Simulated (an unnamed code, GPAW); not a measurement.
# Cutoff, mesh and smearing for a 10-layer slab of Al(110)

Wanted: a convergence study on the slab a 10-layer slab of Al(110).

Calculated with GPAW 26.7.0 and the unnamed code; unnamed-code plane waves; slab in vacuum with a dipole correction, relaxation; PAW set soft_1, in the first sound run; inputs show where later runs differ.

### 1. The starting structure

The cell holds 10 atoms: 10 Al. Its edges and angles: a = 4.050 Å, b = 2.864 Å, c = 28.887 Å, α = 90.0°, β = 90.0°, γ = 90.0°. Vacuum lies along c.

### 2. Relaxing the atoms

The atoms are relaxed first, since the surface dipole, and with it the work function, follows the positions of the outer layers. The lowest 5 atoms are held at bulk positions and keep their forces.

File input.yaml:

```yaml
crystal:
  lattice:
    - [4.05, 0.0, 0.0]
    - [0.0, 2.8637824638, 0.0]
    - [0.0, 0.0, 28.8870210871]
  atoms:
    - { symbol: Al, position: [0.5, 0.5, 0.2769409825] }
    - { symbol: Al, position: [0.0, 0.0, 0.326509653] }
    - { symbol: Al, position: [0.5, 0.5, 0.3760783236] }
    - { symbol: Al, position: [0.0, 0.0, 0.4256469942] }
    - { symbol: Al, position: [0.5, 0.5, 0.4752156647] }
    - { symbol: Al, position: [0.0, 0.0, 0.5247843353] }
    - { symbol: Al, position: [0.5, 0.5, 0.5743530058] }
    - { symbol: Al, position: [0.0, 0.0, 0.6239216764] }
    - { symbol: Al, position: [0.5, 0.5, 0.673490347] }
    - { symbol: Al, position: [0.0, 0.0, 0.7230590175] }
kpoints:
  mp_grid: { grid: [8, 11, 1] }
hamiltonian:
  xc: pbe
  pseudopotentials: { kind: paw, paw: { folder: soft_1 } }
scf:
  occupations: { method: fermi_dirac, width: 0.1 }
efield:
  axis: 3
  dipole_correction: true
  ramp_width: 0.05
relax:
  f_tol: 0.02
  max_steps: 60
  constraints: [{ sites: [0, 1, 2, 3, 4] }]
output:
  write_potential: true
  write_density: true
  volumetric_format: npy
```

The run is started by

```
> dft run input.yaml --threads 4 --pin off --max-ram 8192MiB --backend cpu --events-out ev --progress --plain --runs-dir out
```

Numbers of over 12 decimals in the logs are rounded to 6 here.

Log:

```text
Engine: dft, aarch64-unknown-linux-gnu
Pseudopotentials: kind: paw
Pseudopotential: Al, paw, valence charge 3, recommended cutoff 420 eV (normal), soft_1/Al.paw
Functional definition: PBE
  parameter kappa = 0.804
  parameter beta = 0.066725
  exchange = pbe_x(kappa = kappa, mu = beta*pi^2/3)
  correlation = pbe_c(beta = beta)
Crystal: 10 atoms, lattice volume = 335.041 Å³
Basis set: ecut = 420 eV, 6553 PW (Γ), exchange–correlation on 60×40×400 points (8 copies of the dense FFT grid, shifted against one another)
Bands: 25, of which v1, the nominal top of the filled ones, is band 15 counted from 1 (14 counted from 0)
Symmetry: 4 space group operations
k-points: 30 of 88
Non-local potential: Al, projectors of the file, l = 0: 2, l = 1: 2, l = 2: 1
PAW form: soft (Blöchl's): semilocal exchange-correlation on the pseudo side does not see the compensation charge
PAW one-centre angular grid: Al, 110 points (default); XC on 64 Gauss nodes
Initial density: superposition of atomic densities (neutral atoms: chi_scale 0, normalization atom)
Initial wavefunctions: pseudopotential atomic-orbital guess
Functional: x = pbe(κ = 0.804, μ = 0.219515), c = pbe(β = 0.066725)
SCF iter   1: F=—  HF=-5375.007636 eV  |F-HF|=—  |Δ(HF+E_count)|=         —  Δρ=1.94e-2  dr2=1.66e1  ethr=3.10e-3  p=0.000 e·Å  D=8.63e-15 V/Å  ΔV_dip=-0.00 eV  dr2_dipole=1.24e-6  V_vac-E_F(+/−)=6.59/6.59 eV  ⟨swp⟩=9.8  Hψ=4996  notcnv=0  defer=2
efield: sawtooth ramp at fractional position 0.9750 (placed from the atoms, in the widest stretch of the axis that holds none; the zero of the levels goes with the place), width 0.0500; the density the first Hamiltonian is built on has a dipole p = 0.000 e·Å; the dipole correction subtracts the counter field D = 8.63e-15 V/Å, which shifts the + side's vacuum level by -0.00 eV against the − side's; the planar-averaged density in the ramp window peaks in size at 1.4e-8 e/Å³
preconditioner: auto → LDOS  [metal: Δε(μ)=0.014 eV  Ē_g=6.644 eV  σ=0.100 eV  W_gap=0.04  n_scr=34 (ndim 8)  ℏωp=11.1 eV  f_vac=0.390  D(μ)=4.55/eV (n_scr^D=20)  β→1.0]
SCF iter   2: F=—  HF=-5373.666377 eV  |F-HF|=—  |Δ(HF+E_count)|=    1.34e0  Δρ=7.53e-3  dr2=4.96e-1  ethr=3.10e-3  p=-0.000 e·Å  D=-8.75e-5 V/Å  ΔV_dip=0.00 eV  dr2_dipole=5.34e-5  V_vac-E_F(+/−)=3.91/3.90 eV  ⟨swp⟩=5.4  Hψ=2071  notcnv=0  defer=18
SCF iter   3: F=—  HF=-5373.650978 eV  |F-HF|=—  |Δ(HF+E_count)|=   1.54e-2  Δρ=1.85e-3  dr2=6.43e-2  ethr=1.65e-3  p=-0.000 e·Å  D=-5.08e-5 V/Å  ΔV_dip=0.00 eV  dr2_dipole=2.91e-6  V_vac-E_F(+/−)=4.28/4.28 eV  ⟨swp⟩=4.2  Hψ=1663  notcnv=0  defer=16
SCF iter   4: F=—  HF=-5373.642813 eV  |F-HF|=—  |Δ(HF+E_count)|=   8.16e-3  Δρ=3.52e-4  dr2=1.45e-3  ethr=2.14e-4  p=0.000 e·Å  D=6.65e-5 V/Å  ΔV_dip=-0.00 eV  dr2_dipole=5.52e-6  V_vac-E_F(+/−)=4.12/4.12 eV  ⟨swp⟩=2.8  Hψ=1304  notcnv=0  defer=18
SCF iter   5: F=—  HF=-5373.642686 eV  |F-HF|=—  |Δ(HF+E_count)|=   1.27e-4  Δρ=8.72e-5  dr2=7.54e-5  ethr=4.85e-6  p=-0.000 e·Å  D=-7.27e-6 V/Å  ΔV_dip=0.00 eV  dr2_dipole=4.59e-7  V_vac-E_F(+/−)=4.08/4.08 eV  ⟨swp⟩=2.5  Hψ=1313  notcnv=0  defer=18
SCF iter   6: F=-5373.642696 eV  HF=-5373.642700 eV  |F-HF|=3.58e-6  |Δ(HF+E_count)|=   1.33e-5  Δρ=2.15e-5  dr2=7.23e-6  ethr=3.33e-8  p=0.000 e·Å  D=8.36e-6 V/Å  ΔV_dip=-0.00 eV  dr2_dipole=1.06e-8  V_vac-E_F(+/−)=4.07/4.07 eV  ⟨swp⟩=13.3  Hψ=7081  notcnv=0
SCF 1 converged in 6 iterations: F = -5373.642696 eV  dr2 = 7.23e-6
  Residual-converged pass: ⟨swp⟩=1.1  Hψ=872  notcnv=0  max |occ|·‖R‖ = 7.0e-9 eV (tolerance 1.0e-8 eV)  dr2=7.23e-6  dr2_onsite=2.94e-8  max |Δocc| = 2.0e-10
  greatest PAW one-centre occupation: 0.486 electrons in one spin orbital (limit 2), on the Al atom at site 0 (counted from 0), in its partial waves of l = 0
relax step   1: F+E_penalty+E_count = -5373.64269601 eV  Δ(F+E_penalty+E_count) = +0.000e0 eV  max|allowed force component| = 2.362e-1 eV/Å  Δτ_max = 0.0000 Å  (6 SCF iters, dr2 threshold 1.00e-5 eV, accepted)
Initial density: handed on by an earlier stage of this run
Initial wavefunctions: those handed on with the density
iter 1 solved again at ethr=1.88e-4 eV; its pass at ethr=3.10e-3 eV (dr2=5.63e-2 eV) is discarded
SCF iter   1: F=—  HF=-5373.663749 eV  |F-HF|=—  |Δ(HF+E_count)|=         —  Δρ=1.20e-3  dr2=7.43e-2  ethr=1.88e-4  p=0.000 e·Å  D=8.36e-6 V/Å  ΔV_dip=-0.00 eV  dr2_dipole=2.06e-2  V_vac-E_F(+/−)=4.08/4.08 eV  ⟨swp⟩=1.5  Hψ=3196  notcnv=0  defer=15
efield: sawtooth ramp at fractional position 0.9750 (handed on by an earlier solve), width 0.0500; the density the first Hamiltonian is built on has a dipole p = 0.000 e·Å; the dipole correction subtracts the counter field D = 8.36e-6 V/Å, which shifts the + side's vacuum level by -0.00 eV against the − side's; the planar-averaged density in the ramp window peaks in size at 2.1e-7 e/Å³
eigensolver tolerance schedule calibrated: the retry pair's looser diagonalisation under-reported the residual by θ = 0.24 (0.20/decade); ethr = c·dr2/N_el runs at the constant in force after the calibration composes with the one it found (an armed cap, an earlier calibration), c = 2.5e-2
preconditioner: auto → LDOS  [metal: Δε(μ)=0.027 eV  Ē_g=6.476 eV  σ=0.100 eV  W_gap=0.07  n_scr=34 (ndim 8)  ℏωp=11.1 eV  f_vac=0.407  D(μ)=4.32/eV (n_scr^D=14)  β→1.0]
SCF iter   2: F=—  HF=-5373.658482 eV  |F-HF|=—  |Δ(HF+E_count)|=   5.27e-3  Δρ=5.00e-4  dr2=2.40e-3  ethr=6.22e-5  p=0.001 e·Å  D=3.87e-4 V/Å  ΔV_dip=-0.01 eV  dr2_dipole=1.14e-7  V_vac-E_F(+/−)=4.05/4.06 eV  ⟨swp⟩=2.7  Hψ=1261  notcnv=0  defer=15
SCF iter   3: F=—  HF=-5373.658315 eV  |F-HF|=—  |Δ(HF+E_count)|=   1.67e-4  Δρ=1.08e-4  dr2=3.66e-4  ethr=2.01e-6  p=-0.000 e·Å  D=-2.62e-4 V/Å  ΔV_dip=0.01 eV  dr2_dipole=5.48e-5  V_vac-E_F(+/−)=4.07/4.06 eV  ⟨swp⟩=2.6  Hψ=1381  notcnv=0  defer=15
SCF iter   4: F=—  HF=-5373.658292 eV  |F-HF|=—  |Δ(HF+E_count)|=   2.38e-5  Δρ=2.56e-5  dr2=2.23e-5  ethr=3.06e-7  p=-0.000 e·Å  D=-1.95e-4 V/Å  ΔV_dip=0.01 eV  dr2_dipole=4.32e-6  V_vac-E_F(+/−)=4.07/4.06 eV  ⟨swp⟩=2.6  Hψ=1184  notcnv=0  defer=15
SCF iter   5: F=-5373.658291 eV  HF=-5373.658291 eV  |F-HF|=3.48e-7  |Δ(HF+E_count)|=   1.90e-7  Δρ=6.49e-6  dr2=6.35e-7  ethr=2.92e-9  p=-0.000 e·Å  D=-2.02e-4 V/Å  ΔV_dip=0.01 eV  dr2_dipole=1.08e-7  V_vac-E_F(+/−)=4.07/4.06 eV  ⟨swp⟩=12.2  Hψ=6007  notcnv=0
SCF 2 converged in 5 iterations: F = -5373.658291 eV  dr2 = 6.35e-7
relax step   2: F+E_penalty+E_count = -5373.65829112 eV  Δ(F+E_penalty+E_count) = -1.560e-2 eV  max|allowed force component| = 6.369e-2 eV/Å  Δτ_max = 0.1036 Å  (5 SCF iters, dr2 threshold 3.49e-6 eV, accepted)
SCF iter   1: F=—  HF=-5373.659527 eV  |F-HF|=—  |Δ(HF+E_count)|=         —  Δρ=2.59e-4  dr2=1.95e-3  ethr=7.25e-5  p=-0.000 e·Å  D=-2.02e-4 V/Å  ΔV_dip=0.01 eV  dr2_dipole=4.09e-5  V_vac-E_F(+/−)=4.06/4.06 eV  ⟨swp⟩=2.8  Hψ=1910  notcnv=0  defer=17
efield: sawtooth ramp at fractional position 0.9750 (handed on by an earlier solve), width 0.0500; the density the first Hamiltonian is built on has a dipole p = -0.000 e·Å; the dipole correction subtracts the counter field D = -2.02e-4 V/Å, which shifts the + side's vacuum level by +0.01 eV against the − side's; the planar-averaged density in the ramp window peaks in size at 2.6e-7 e/Å³
preconditioner: auto → LDOS  [metal: Δε(μ)=0.017 eV  Ē_g=6.468 eV  σ=0.100 eV  W_gap=0.04  n_scr=34 (ndim 8)  ℏωp=11.1 eV  f_vac=0.406  D(μ)=4.40/eV (n_scr^D=14)  β→1.0]
SCF iter   2: F=—  HF=-5373.659272 eV  |F-HF|=—  |Δ(HF+E_count)|=   2.55e-4  Δρ=1.06e-4  dr2=8.83e-5  ethr=6.50e-6  p=-0.000 e·Å  D=-1.96e-4 V/Å  ΔV_dip=0.01 eV  dr2_dipole=6.61e-7  V_vac-E_F(+/−)=4.06/4.06 eV  ⟨swp⟩=1.9  Hψ=1161  notcnv=0  defer=17
SCF iter   3: F=—  HF=-5373.659155 eV  |F-HF|=—  |Δ(HF+E_count)|=   1.17e-4  Δρ=2.03e-5  dr2=8.10e-6  ethr=2.94e-7  p=-0.000 e·Å  D=-1.57e-4 V/Å  ΔV_dip=0.00 eV  dr2_dipole=1.60e-9  V_vac-E_F(+/−)=4.06/4.06 eV  ⟨swp⟩=2.2  Hψ=1242  notcnv=0  defer=17
SCF iter   4: F=—  HF=-5373.659155 eV  |F-HF|=—  |Δ(HF+E_count)|=   3.06e-7  Δρ=5.21e-6  dr2=5.36e-7  ethr=2.70e-8  p=-0.000 e·Å  D=-1.38e-4 V/Å  ΔV_dip=0.00 eV  dr2_dipole=3.00e-10  V_vac-E_F(+/−)=4.06/4.06 eV  ⟨swp⟩=1.8  Hψ=978  notcnv=0  defer=17
SCF iter   5: F=-5373.659155 eV  HF=-5373.659155 eV  |F-HF|=1.06e-8  |Δ(HF+E_count)|=   4.13e-8  Δρ=1.15e-6  dr2=9.81e-9  ethr=3.33e-10  p=-0.000 e·Å  D=-1.24e-4 V/Å  ΔV_dip=0.00 eV  dr2_dipole=3.90e-10  V_vac-E_F(+/−)=4.06/4.06 eV  ⟨swp⟩=10.9  Hψ=5303  notcnv=0
SCF 3 converged in 5 iterations: F = -5373.659155 eV  dr2 = 9.81e-9
relax step   3: F+E_penalty+E_count = -5373.65915482 eV  Δ(F+E_penalty+E_count) = -8.637e-4 eV  max|allowed force component| = 3.654e-3 eV/Å  Δτ_max = 0.0145 Å  (5 SCF iters, accepted)
NSCF: frozen V_eff on 30 k-points
the band table was solved once a step of the walk had ended and its energy, with any forces and stress, was formed, with the checks that follow a solve (6019 applications of the Hamiltonian). They found nothing against the state; the energy, forces and stress were not computed again (output.eigenvalues in the input reference)
WARN: The output density's exchange-correlation potential varies sharply where the density is thin. Do not read a vacuum level from v_tot or v_xc, or from such a field of the output density. On a cell that repeats whose density bears no net charge and no dipole along the vacuum's axis use v_es (v_loc + v_h of the components); under efield.dipole_correction with no amplitude use v_es + v_field, which holds any externa [...]
SCF converged after 5 iterations
Free energy (F): -5373.659155 eV
Harris-Foulkes:  -5373.659155 eV  (|F-HF|=1.06e-8)
Internal energy: -5373.515736 eV  (E = F + TS)
E sigma→0 (E₀):  -5373.587445 eV
Entropy (-TS):   -0.143419 eV (-14.342 meV/atom)
Fermi energy:    1.898221 eV
Dipole field:    D = -0.000104 V/Å  (p = -0.000192 e·Å, saw-weighted, corrected)
Work function:   Φ+ = 4.0618 eV   Φ− = 4.0588 eV
Levels:          The Fermi level and band energies are counted from a zero that moves with the ramp; work functions are not
--- Per-component energies (eV) ---
  E_band       = -69.776284
  E_kinetic    = 217.911059
  E_local      = -8471.438901  (includes V_loc(G=0)·N_el)
  E_nonlocal   = 100.572347
  E_hartree    = 4201.888864
  E_xc         = -372.490905
  E_vxc        = -285.776610  (∫ρ·V_xc dr)
  E_paw        = -4693.845141  (= ΣΔE_a)
  E_vpaw       = -34.818960  (= ΣTr[D̂ρ^β])
  E_aug_tail   = -0.000021  (compensation charges beyond the density's cutoff)
  E_efield     = 0.000000  (sawtooth field / dipole correction)
  E_vefield    = -0.000021  (∫n·V_field dr)
  E_ewald      = 3643.886962
  E_smearing   = -0.143419  (= −TS)
  E_closure    = 0.000000  (closes the sum)
  Σ components = -5373.659155   (vs F -5373.659155, Δ=0.00e0)
--- Forces (eV/Å), atoms counted from 1 ---
  atom   1  Al     0.00000000     0.00000000     0.24672572
  atom   2  Al    -0.00000000     0.00000000    -0.12026582
  atom   3  Al     0.00000000     0.00000000     0.03874914
  atom   4  Al    -0.00000000     0.00000000    -0.13118662
  atom   5  Al    -0.00000000     0.00000000    -0.03233581
  atom   6  Al    -0.00000000     0.00000000    -0.00365374
  atom   7  Al     0.00000000     0.00000000     0.00221131
  atom   8  Al    -0.00000000     0.00000000    -0.00249511
  atom   9  Al     0.00000000     0.00000000     0.00324133
  atom  10  Al    -0.00000000     0.00000000    -0.00098487
  max |Σ_I F_I| component: 5.54e-6 eV/Å
--- Band table (eV; the first three rows and the last of 30) ---
  k-point 0: bands = [... 11 lower, 0.4619, 0.9484, 1.3421, 1.4008, 1.7699, 2.6626, 2.9727, 3.2528, ... 6 higher]
  k-point 1: bands = [... 11 lower, 0.6053, 1.0908, 1.4786, 1.5240, 1.9090, 2.7993, 3.1031, 3.3428, ... 6 higher]
  k-point 2: bands = [... 11 lower, 1.0162, 1.4955, 1.8010, 1.8881, 2.2883, 2.5172, 3.2091, 3.2614, ... 6 higher]
  k-point 29: bands = [... 11 lower, -0.9240, -0.3887, -0.3551, 0.2761, 0.3134, 0.6960, 0.7278, 1.7561, ... 6 higher]
--- Relaxed structure (3 steps of the walk, 3 accepted, 0 SCFs on fresh bases) ---
  F+E_penalty+E_count = -5373.65915482 eV   max|allowed force component| = 3.654e-3 eV/Å
  atoms:
    - { symbol: Al, position: [0.500000, 0.500000, 0.2769409825] }
    - { symbol: Al, position: [0.0, 0.0, 0.326509653] }
    - { symbol: Al, position: [0.500000, 0.500000, 0.3760783236] }
    - { symbol: Al, position: [0.0, 0.0, 0.425647] }
    - { symbol: Al, position: [0.500000, 0.500000, 0.4752156647] }
    - { symbol: Al, position: [6.279457714364136e-19, 0.0, 0.525313] }
    - { symbol: Al, position: [0.500000, 0.500000, 0.575434] }
    - { symbol: Al, position: [-1.0230275704610614e-18, 0.0, 0.623060] }
    - { symbol: Al, position: [0.500000, 0.500000, 0.673859] }
    - { symbol: Al, position: [-4.1530702253913625e-18, 0.0, 0.719563] }
```

Elapsed: 32 s, on 4 threads of Arm Neoverse N1, shared host; peak memory 0.68 GiB; 2.1 min of CPU time.

Relaxation path:

```csv
step,energy less that of the first step (eV),largest force component (eV/Å)
1,0.0000,0.2362
2,-0.0156,0.0637
3,-0.0165,0.0037
```

Forces are held to the 4 operations that the run works with; a distortion that breaks them can't arise in this run.

The atoms that moved most (Å):

```csv
atom,dx,dy,dz,length
Al10,0.000,0.000,-0.101,0.101
Al7,0.000,0.000,0.031,0.031
Al8,0.000,0.000,-0.025,0.025
Al6,0.000,0.000,0.015,0.015
Al9,0.000,0.000,0.011,0.011
```

The relaxed structure:

```cif
data_structure
_symmetry_space_group_name_H-M 'P 1'
_symmetry_Int_Tables_number 1
_cell_length_a 4.0500
_cell_length_b 2.8638
_cell_length_c 28.8870
_cell_angle_alpha 90.000
_cell_angle_beta 90.000
_cell_angle_gamma 90.000
_cell_volume 335.04
loop_
_atom_site_label
_atom_site_type_symbol
_atom_site_fract_x
_atom_site_fract_y
_atom_site_fract_z
_atom_site_occupancy
Al1 Al 0.50000 0.50000 0.27694 1
Al2 Al 0.00000 0.00000 0.32651 1
Al3 Al 0.50000 0.50000 0.37608 1
Al4 Al 0.00000 0.00000 0.42565 1
Al5 Al 0.50000 0.50000 0.47522 1
Al6 Al 0.00000 0.00000 0.52531 1
Al7 Al 0.50000 0.50000 0.57543 1
Al8 Al 0.00000 0.00000 0.62306 1
Al9 Al 0.50000 0.50000 0.67386 1
Al10 Al 0.00000 0.00000 0.71956 1
```

This step gave:

```yaml
free_energy: -5373.6592 eV
smearing_term_ts: 0.1434 eV
symmetry_operations: 4
upper_work_function: 4.062 eV
lower_work_function: 4.059 eV
dipole_along_the_normal: -1.92e-4 e·Å
dipole_field: -1.04e-4 V/Å
vacuum_level_above: 5.960 eV
vacuum_level_below: 5.957 eV
```

The electrostatic potential energy of an electron (with the applied field's), less the Fermi level, planar mean oscillates, so the rows of the table below give means over windows of 1.44 Å about each position, cut where the curve ends. Its maxima inside the range that stand out by 2 % of the span (Å: eV): 9.4: -2.98, 10.8: -2.98, 12.3: -2.98, 13.7: -2.98, 15.2: -2.96, 16.6: -3.05, 18.1: -3.04, 19.5: -3.16. Its minima: 8.7: -5.13, 10.1: -5.18, 11.6: -5.17, 13.0: -5.20, 14.4: -5.11, 15.9: -5.10, 17.3: -5.60, 18.8: -4.91, 20.1: -5.91.

Table of electrostatic potential energy of an electron (with the applied field's), less the Fermi level, planar mean by z; means over each step:

```csv
z (Å),"electrostatic potential energy of an electron (with the applied field's), less the Fermi level, planar mean (eV)"
0.72,4.06
2.16,4.06
3.60,4.06
5.04,4.02
6.48,2.80
7.92,-2.81
9.36,-4.08
10.80,-4.09
12.24,-4.10
13.68,-4.09
15.12,-4.05
16.56,-4.20
18.00,-4.16
19.44,-4.30
20.88,-3.04
22.32,2.84
23.76,4.02
25.20,4.06
26.64,4.06
28.08,4.06
```

The valence density, planar mean oscillates, so the rows of the table below give means over windows of 1.44 Å about each position, cut where the curve ends. Its maxima inside the range that stand out by 2 % of the span (Å: e/Å³): 8.8: 0.188, 10.1: 0.190, 11.6: 0.191, 13.0: 0.190, 14.4: 0.189, 15.9: 0.190, 17.3: 0.195, 18.8: 0.190, 20.1: 0.196. Its minima: 9.4: 0.172, 10.8: 0.172, 12.3: 0.172, 13.7: 0.171, 15.2: 0.169, 16.6: 0.175, 18.1: 0.173, 19.4: 0.177.

Table of valence density, planar mean by z; means over each step:

z (Å), valence density, planar mean (e/Å³) and a bar:
```
     2.16      0.000 
     3.60      0.000 
     5.04      0.001 
     6.48      0.032 #####
     7.92      0.137 ######################
     9.36      0.180 #############################
    10.80      0.181 #############################
    12.24      0.181 #############################
    13.68      0.180 #############################
    15.12      0.179 #############################
    16.56      0.183 ##############################
    18.00      0.182 #############################
    19.44      0.185 ##############################
    20.88      0.143 #######################
    22.32      0.031 #####
    23.76      0.001 
    25.20      0.000 
    26.64      0.000
```

The relaxation lowered the energy of the cell by 0.0165 eV.

(Part 1 of 2 ends here.)

[Logs are printed without paths, hosts, clocks, repeated set-up lines and the standing remarks that a program may print on its own settings, such as how far it seeks lower states.]

[Hosts, paths, dates, database ids (printed as entryN), source tags and the programs' standing remarks are cut or masked in the printed files.]
